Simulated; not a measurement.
# Mo2CO2 monolayer: a soft mode frozen in, part 3 of 3

Aim: this structure of Mo2CO2 monolayer is to be tested for unstable modes, and one is followed downhill.

DFT LDA, scalar-relativistic, plane waves, PAW.

So far. Step 4 (The mode frozen in, largest atomic shift 0.08 Å): The energy, extrapolated to zero smearing, is -3.86 meV/atom against the undistorted cell. Step 5 (Energy along the mode, all amplitudes (two of the runs …): The lowest of the steps tried is at 0.08 Å, 3.86 meV/atom below the parent; the bottom of the well need not coincide with a step.

## 6. Relaxing from the distorted cell (continued)

Valence density in the bc plane at fractional x = 0.526, with atoms of C and O within 0.2 Å of it. It is the smooth field of the valence electrons, not physical close to the nuclei.

Ten steps, logarithmic in the rise over the least value, from '_' (0.0 e/Å³) to '@' (5.0 e/Å³), each cell a mean:
```
____________________________
____________________________
____________________________
____________________________
____________________________
____________________________
____________________________
____________________________
____________________________
____________________________
____________________________
____________________________
____________________________
____________________________
==##%%%%++::..__......::::::
**##%%##++==----==++%%@@@@%%
++++**++++**####**++**####**
##@@@@@@##++========++##**++
==------::......::==##@@%%**
____________________________
____________________________
____________________________
____________________________
____________________________
```
Columns run along b (5.1 Å), rows up along c (32.6 Å). Atoms in or near the plane, at fractional coordinates: C at (0.50, 0.31), O at (0.17, 0.37), O at (0.83, 0.24).

ELF in the bc plane at fractional x = 0.526, with atoms of C and O within 0.2 Å of it. It is the smooth field of the valence electrons, not physical close to the nuclei.

Values, 24 rows by 14 columns, each cell a mean:
```
0.00 0.00 0.00 0.00 0.00 0.00 0.00 0.00 0.00 0.00 0.00 0.00 0.00 0.00
0.00 0.00 0.00 0.00 0.00 0.00 0.00 0.00 0.00 0.00 0.00 0.00 0.00 0.00
0.00 0.00 0.00 0.00 0.00 0.00 0.00 0.00 0.00 0.00 0.00 0.00 0.00 0.00
0.00 0.00 0.00 0.00 0.00 0.00 0.00 0.00 0.00 0.00 0.00 0.00 0.00 0.00
0.00 0.00 0.00 0.00 0.00 0.00 0.00 0.00 0.00 0.00 0.00 0.00 0.00 0.00
0.00 0.00 0.00 0.00 0.00 0.00 0.00 0.00 0.00 0.00 0.00 0.00 0.00 0.00
0.00 0.00 0.00 0.00 0.00 0.00 0.00 0.00 0.00 0.00 0.00 0.00 0.00 0.00
0.00 0.00 0.00 0.00 0.00 0.00 0.00 0.00 0.00 0.00 0.00 0.00 0.00 0.00
0.00 0.00 0.00 0.00 0.00 0.00 0.00 0.00 0.00 0.00 0.00 0.00 0.00 0.00
0.00 0.00 0.00 0.00 0.00 0.00 0.00 0.00 0.00 0.00 0.00 0.00 0.00 0.00
0.00 0.00 0.00 0.00 0.00 0.00 0.00 0.00 0.00 0.00 0.00 0.00 0.00 0.00
0.00 0.00 0.00 0.00 0.00 0.00 0.00 0.00 0.00 0.00 0.00 0.00 0.00 0.00
0.00 0.00 0.00 0.00 0.00 0.00 0.00 0.00 0.00 0.00 0.00 0.00 0.00 0.00
0.04 0.10 0.12 0.11 0.06 0.01 0.00 0.00 0.00 0.00 0.00 0.00 0.00 0.01
0.57 0.73 0.69 0.72 0.64 0.30 0.04 0.02 0.03 0.05 0.06 0.06 0.07 0.18
0.35 0.47 0.48 0.49 0.42 0.29 0.27 0.30 0.23 0.25 0.53 0.61 0.61 0.54
0.30 0.29 0.28 0.27 0.41 0.67 0.57 0.44 0.67 0.55 0.35 0.34 0.36 0.35
0.41 0.65 0.65 0.66 0.43 0.24 0.36 0.38 0.33 0.33 0.40 0.43 0.43 0.33
0.40 0.13 0.11 0.09 0.07 0.05 0.03 0.02 0.14 0.53 0.75 0.69 0.72 0.75
0.04 0.01 0.00 0.00 0.00 0.00 0.00 0.00 0.01 0.05 0.14 0.19 0.18 0.12
0.00 0.00 0.00 0.00 0.00 0.00 0.00 0.00 0.00 0.00 0.00 0.00 0.00 0.00
0.00 0.00 0.00 0.00 0.00 0.00 0.00 0.00 0.00 0.00 0.00 0.00 0.00 0.00
0.00 0.00 0.00 0.00 0.00 0.00 0.00 0.00 0.00 0.00 0.00 0.00 0.00 0.00
0.00 0.00 0.00 0.00 0.00 0.00 0.00 0.00 0.00 0.00 0.00 0.00 0.00 0.00
```
Columns run along b (5.1 Å), rows up along c (32.6 Å). Atoms in or near the plane, at fractional coordinates: C at (0.50, 0.31), O at (0.17, 0.37), O at (0.83, 0.24).

Electrostatic potential energy in the bc plane at fractional x = 0.526, with atoms of C and O within 0.2 Å of it. With pseudopotentials it is smooth inside the atoms' cores, unlike the true potential.

Ten even steps from '0' (-46 eV) to '9' (0 eV), each cell a mean:
```
99999999999999
99999999999999
99999999999999
99999999999999
99999999999999
99999999999999
99999999999999
99999999999999
99999999999999
99999999999999
99999999999999
99999999999999
99999999999999
99999999999999
96458999999889
55557888851001
66667611366545
20002788887666
88889999995336
99999999999999
99999999999999
99999999999999
99999999999999
99999999999999
```
Columns run along b (5.1 Å; values clipped at the 3rd and 97th percentile), rows up along c (32.6 Å). Atoms in or near the plane, at fractional coordinates: C at (0.50, 0.31), O at (0.17, 0.37), O at (0.83, 0.24).

The distorted start has space group P2/c; the relaxation ends in P2/c.

## 7. Outcome

| Quantity | Value |
| --- | --- |
| unstable mode of the parent | q = (0, -0.5, 0), 122i cm⁻¹ |
| depth at the lowest point sampled | 3.86 meV/atom |
| largest atomic shift at that point | 0.08 Å |
| space group reached (within 0.01 Å) | P2/c |
| energy gained over the parent (first relaxation, on the mesh of the frozen mode) | 11.8 meV/atom |
| area per atom, phase reached | 1.61 Å² |

In words: Along this mode the structure falls into P2/c, 11.8 meV/atom below the parent. At the parent's cell the well is 3.863 meV/atom deep on the steps tried, with its lowest point at a shift of 0.08 Å. Relaxing atoms and cell changes the gain by +7.93 meV/atom against the lowest step (energies at zero smearing). Most of the total comes from this relaxation. The modes of the phase reached were not computed on this path. Of the 2 patterns followed to their end from this parent, this one ends 15.6 meV/atom above the lowest, P2_1/m. Each path keeps the symmetry of its pattern, so a lower phase may lie along a pattern not tried. With no gap, or one that is small against the smearing, the frequencies hang on the k mesh and the smearing, most of all near Kohn anomalies. In a sheet or slab the interpolated bending branch near Γ is rough, since the rotational sum rule isn't imposed. The starting cell was built on a prototype and not taken from a measurement.

Measured cost of this study's runs, whether or not they are used above (LDA, Mo2CO2, cutoff 420 eV), all on 8 threads of Arm Neoverse V2, shared host:

| run | atoms | k-mesh | q-mesh | runs | wall time |
| --- | --- | --- | --- | --- | --- |
| SCF | 5 | 9×9×1 | – | 1 | 1.1 s |
| cell relaxation | 5 | 9×9×1 | – | 1 | 12 s |
| cell relaxation | 5 | 15×15×1 | – | 1 | 11 s |
| cell relaxation | 5 | 18×18×1 | – | 1 | 21 s |
| DFPT phonons | 5 | 18×18×1 | – | 1 | 2.2 min |
| DFPT phonons | 5 | 20×20×1 | 4×4×1 | 1 | 19 min |
| SCF | 10 | 12×8×1 | – | 10 | 9.3 to 14 s each |
| cell relaxation | 10 | 12×8×1 | – | 2 | 4 to 5.9 min each |

[Logs are printed without paths, hosts, clocks, repeated set-up lines and the standing remarks that a program may print on its own settings, such as how far it seeks lower states.]

[Hosts, paths, dates, database ids (printed as entryN), source tags and the programs' standing remarks are cut or masked in the printed files.]
